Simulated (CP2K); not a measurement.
# Near-edge X-ray absorption of 1,1,1-trifluoroethane by TDDFT, part 3 of 3

Wanted: line positions and strengths at the C K and F K edges of 1,1,1-trifluoroethane.

CP2K 2026.2; core excitations of 1,1,1-trifluoroethane by linear-response TDDFT with core-valence separation.

So far. Step 8 (Another functional, F K edge): Against PBEh(45%) in aug-cc-pVDZ, the leading line moves by +2.91 eV, to 687.20 eV; the strength of F3's goes from 0.0338 to 0.0362. The next line of F3 over the strength cut lies 1.02 eV higher, against 0.85. Step 9 (GW2X on another functional, C K edge): Against PBEh(45%) in aug-cc-pVDZ, the leading lines move by +5.82 eV (C1, to 290.95) and +5.36 eV (C2, to 295.37). The next line of C1 over the strength cut lies 0.97 eV higher, against 0.75.

**10. GW2X on another functional, F K edge**

Level of this step: core excitations by linear-response TDDFT with core-valence separation, all-electron GAPW, BHandHLYP, GW2X correction of the core level (CP2K).

Changed: functional from PBEh(45%) to BHandHLYP and GW2X switched on. The orbitals of the earlier run with this functional and basis are copied in, so most of the SCF is skipped.

Input file run.inp:

```
&GLOBAL
  PROJECT mol
  RUN_TYPE ENERGY
  PRINT_LEVEL LOW
  PREFERRED_DIAG_LIBRARY SCALAPACK
&END GLOBAL
&FORCE_EVAL
  &DFT
    BASIS_SET_FILE_NAME EMSL_BASIS_SETS
    POTENTIAL_FILE_NAME POTENTIAL
    AUTO_BASIS RI_XAS MEDIUM
    CHARGE 0
    &MGRID
      CUTOFF 300
      REL_CUTOFF 50
      NGRIDS 5
    &END MGRID
    &QS
      METHOD GAPW
    &END QS
    &POISSON
      PERIODIC NONE
      PSOLVER WAVELET
    &END POISSON
    &SCF
      SCF_GUESS RESTART
      EPS_SCF 1.0E-07
      MAX_SCF 60
    &END SCF
    &XC
      &XC_FUNCTIONAL
        &HYB_GGA_XC_BHANDHLYP
        &END HYB_GGA_XC_BHANDHLYP
      &END XC_FUNCTIONAL
      &HF
        FRACTION 0.5
        &MEMORY
          MAX_MEMORY 3600
        &END MEMORY
      &END HF
    &END XC
    &XAS_TDP
      &DONOR_STATES
        DEFINE_EXCITED BY_INDEX
        ATOM_LIST 3
        STATE_TYPES 1s
        N_SEARCH 5
        LOCALIZE
      &END DONOR_STATES
      TAMM_DANCOFF T
      N_EXCITED 30
      GRID F 150 200
      &KERNEL
        RI_REGION 3
        &XC_FUNCTIONAL
          &HYB_GGA_XC_BHANDHLYP
          &END HYB_GGA_XC_BHANDHLYP
        &END XC_FUNCTIONAL
        &EXACT_EXCHANGE
          FRACTION 0.5
        &END EXACT_EXCHANGE
      &END KERNEL
      &GW2X
      &END GW2X
    &END XAS_TDP
    &LOCALIZE
    &END LOCALIZE
  &END DFT
  &SUBSYS
    &CELL
      ABC 11 11 11
      PERIODIC NONE
    &END CELL
    &TOPOLOGY
      &CENTER_COORDINATES
      &END CENTER_COORDINATES
    &END TOPOLOGY
    &COORD
      C     0.796100   -0.146368    0.015090
      C    -0.683311    0.122534   -0.018758
      F    -1.344025   -0.656108   -0.934566
      F    -0.961271    1.424017   -0.338513
      F    -1.267166   -0.116385    1.195904
      H     0.969910   -1.192741    0.288252
      H     1.258936    0.508378    0.762000
      H     1.230826    0.056673   -0.969408
    &END COORD
    &KIND C
      BASIS_SET aug-cc-pVDZ
      POTENTIAL ALL
    &END KIND
    &KIND F
      BASIS_SET aug-cc-pVDZ
      POTENTIAL ALL
    &END KIND
    &KIND H
      BASIS_SET aug-cc-pVDZ
      POTENTIAL ALL
    &END KIND
  &END SUBSYS
&END FORCE_EVAL
```

Launch:

```sh
$ OMP_NUM_THREADS=2 cp2k.psmp -i run.inp -o run.out
```

Numbers of over 12 decimals in the logs are rounded to 6 here.

The log of the run:

```text
 [... SCF ...]
 Total energy:                                              -377.453804
 [...]
  # Start of calculations for donor state of type 1s for atom   3 of kind F
    The following localized MO(s) have been associated with the donor state(s)
    based on the overlap with the components of a minimal STO basis:
                                             Spin   MO index     overlap(sum)
                                                1          2          0.99783
[...]
4                        0.000018
      Final GW2X shift for this donor MO (eV):   2.874491
    Calculations done:
    First singlet XAS excitation energy (eV):                690.078268
    Ionization potentials for XPS (GW2X):                    693.066978
  !===========================================================================!
  !     End of TDDFPT driven X-rays absorption spectroscopy calculations      !
  !===========================================================================!
 ENERGY| Total FORCE_EVAL ( QS ) energy [hartree]           -375.849558
```

It took 12 s on 2 threads of Arm Neoverse V2, shared host; peak memory 1.3 GiB.

The closing ENERGY line (-375.850 Ha) differs from the SCF total energy (-377.454 Ha); it is printed after the GW2X step and isn't used here.

Against PBEh(45%) in aug-cc-pVDZ, the leading line moves by +5.79 eV, to 690.08 eV. The next line of F3 over the strength cut lies 1.02 eV higher, against 0.85.

```csv
atom,GW2X shift (eV),core ionisation energy (eV),leading line (eV),term value (eV)
F3,2.87,693.07,690.08,2.99
```

**11. Another basis, C K edge**

Changed: basis from aug-cc-pVDZ to 6-311G**.

Input file run.inp:

```
&GLOBAL
  PROJECT mol
  RUN_TYPE ENERGY
  PRINT_LEVEL LOW
  PREFERRED_DIAG_LIBRARY SCALAPACK
&END GLOBAL
&FORCE_EVAL
  &DFT
    BASIS_SET_FILE_NAME EMSL_BASIS_SETS
    POTENTIAL_FILE_NAME POTENTIAL
    AUTO_BASIS RI_XAS MEDIUM
    CHARGE 0
    &MGRID
      CUTOFF 300
      REL_CUTOFF 50
      NGRIDS 5
    &END MGRID
    &QS
      METHOD GAPW
    &END QS
    &POISSON
      PERIODIC NONE
      PSOLVER WAVELET
    &END POISSON
    &SCF
      SCF_GUESS ATOMIC
      EPS_SCF 1.0E-07
      MAX_SCF 60
    &END SCF
    &XC
      &XC_FUNCTIONAL
        &HYB_GGA_XC_PBEH
          _BETA 0.45
        &END HYB_GGA_XC_PBEH
      &END XC_FUNCTIONAL
      &HF
        FRACTION 0.45
        &MEMORY
          MAX_MEMORY 3600
        &END MEMORY
      &END HF
    &END XC
    &XAS_TDP
      &DONOR_STATES
        DEFINE_EXCITED BY_INDEX
        ATOM_LIST 1 2
        STATE_TYPES 1s 1s
        N_SEARCH 5
        LOCALIZE
      &END DONOR_STATES
      TAMM_DANCOFF T
      N_EXCITED 30
      GRID C 150 200
      &KERNEL
        RI_REGION 3
        &XC_FUNCTIONAL
          &HYB_GGA_XC_PBEH
            _BETA 0.45
          &END HYB_GGA_XC_PBEH
        &END XC_FUNCTIONAL
        &EXACT_EXCHANGE
          FRACTION 0.45
        &END EXACT_EXCHANGE
      &END KERNEL
    &END XAS_TDP
    &LOCALIZE
    &END LOCALIZE
  &END DFT
  &SUBSYS
    &CELL
      ABC 11 11 11
      PERIODIC NONE
    &END CELL
    &TOPOLOGY
      &CENTER_COORDINATES
      &END CENTER_COORDINATES
    &END TOPOLOGY
    &COORD
      C     0.796100   -0.146368    0.015090
      C    -0.683311    0.122534   -0.018758
      F    -1.344025   -0.656108   -0.934566
      F    -0.961271    1.424017   -0.338513
      F    -1.267166   -0.116385    1.195904
      H     0.969910   -1.192741    0.288252
      H     1.258936    0.508378    0.762000
      H     1.230826    0.056673   -0.969408
    &END COORD
    &KIND C
      BASIS_SET 6-311G**
      POTENTIAL ALL
    &END KIND
    &KIND F
      BASIS_SET 6-311G**
      POTENTIAL ALL
    &END KIND
    &KIND H
      BASIS_SET 6-311G**
      POTENTIAL ALL
    &END KIND
  &END SUBSYS
&END FORCE_EVAL
```

The log of the run:

```text
 [... SCF ...]
 Total energy:                                              -377.304486
 [...]
  # Start of calculations for donor state of type 1s for atom   1 of kind C
    The following localized MO(s) have been associated with the donor state(s)
    based on the overlap with the components of a minimal STO basis:
                                             Spin   MO index     overlap(sum)
                                                1          5          0.99976
[...]
Mulliken population analysis retricted to the associated MO(s) yields:
                                                  Spin  MO index     charge
                                                     1         4      1.000
    Calculations done:
    First singlet XAS excitation energy (eV):                289.830390
  !===========================================================================!
  !     End of TDDFPT driven X-rays absorption spectroscopy calculations      !
  !===========================================================================!
 ENERGY| Total FORCE_EVAL ( QS ) energy [hartree]           -377.304486
```

It took 19 s on 2 threads; peak memory 1.1 GiB; 32 s of CPU time.

Against PBEh(45%) in aug-cc-pVDZ, the leading line moves by -0.18 eV, to 289.83 eV; the strength of C2's goes from 0.0889 to 0.0931. For C1 the rule picks another line of the list in the two runs, so no shift is given.

```csv
atom,energy (eV),states,"strength, one atom"
C1 (bonded to C and 3 H),284.75,1,0.0154
,285.14,1,0.0351
,285.15,1,0.0353
,286.99,1,0.0213
C2 (bonded to C and 3 F),289.83,1,0.0931
,289.86,1,0.0929
,292.01,1,0.0591
,292.56,1,0.0202
```

**12. The C K edge level by level**

```csv
level,exact exchange (%),C1 (eV),C2 (eV)
PBEh(45%),45,285.13*,290.01
PBEh(60%),60,289.60*,293.63
PBEh(45%) + GW2X,45,291.88*,297.11
PBEh(60%) + GW2X,60,290.95*,295.37
```

Leading lines; a star marks one with a weaker line over the strength cut below it.

**13. The F K edge level by level**

```csv
level,exact exchange (%),F3 (eV)
PBEh(45%),45,684.29
BHandHLYP,50,687.20
PBEh(45%) + GW2X,45,690.84
BHandHLYP + GW2X,50,690.08
```

Leading lines.

**14. What came out**

| Item | Value |
| --- | --- |
| C 1s ionisation energy, PBEh(45%) + GW2X | C1 293.56 and C2 300.22 eV |
| F 1s ionisation energy, PBEh(45%) + GW2X | F3 693.27 eV |
| C K edge, leading lines, PBEh(45%) + GW2X | C1 291.88 eV and C2 297.11 eV |
| F K edge, leading lines, PBEh(45%) + GW2X | F3 690.84 eV |

**Reading.** With GW2X the ionisation energy of C1 follows the functional less (293.56 and 293.72 eV) than the term value does (1.68 and 2.77 eV). At PBEh(45%) + GW2X the leading lines run from C1 (bonded to C and 3 H) to C2 (bonded to C and 3 F) over 5.23 eV. With GW2X the ionisation energy of F3 follows the functional less (693.27 and 693.07 eV) than the term value does (2.43 and 2.99 eV). At the F K edge the leading line of F3 moves from 684.3 eV (PBEh(45%)) to 687.2 eV (BHandHLYP); with GW2X it lies at 690.8 eV (PBEh(45%)) and 690.1 eV (BHandHLYP). Lines are vertical, at one geometry, with no vibrational structure. GW2X ionisation energies and lines can be off by 1 to 2 eV either way, and a good line position may hide errors that cancel. These values hold no scalar relativity, about 0.1 eV for C 1s. Rydberg lines, and the discretised continuum above threshold, depend on the basis and the box.

[Banner, clock and machine lines of the logs are left out without a mark of their own.]

[Logs are printed without paths, hosts, clocks, repeated set-up lines and the standing remarks that a program may print on its own settings, such as how far it seeks lower states.]

[Hosts, paths, dates, database ids (printed as entryN), source tags and the programs' standing remarks are cut or masked in the printed files.]
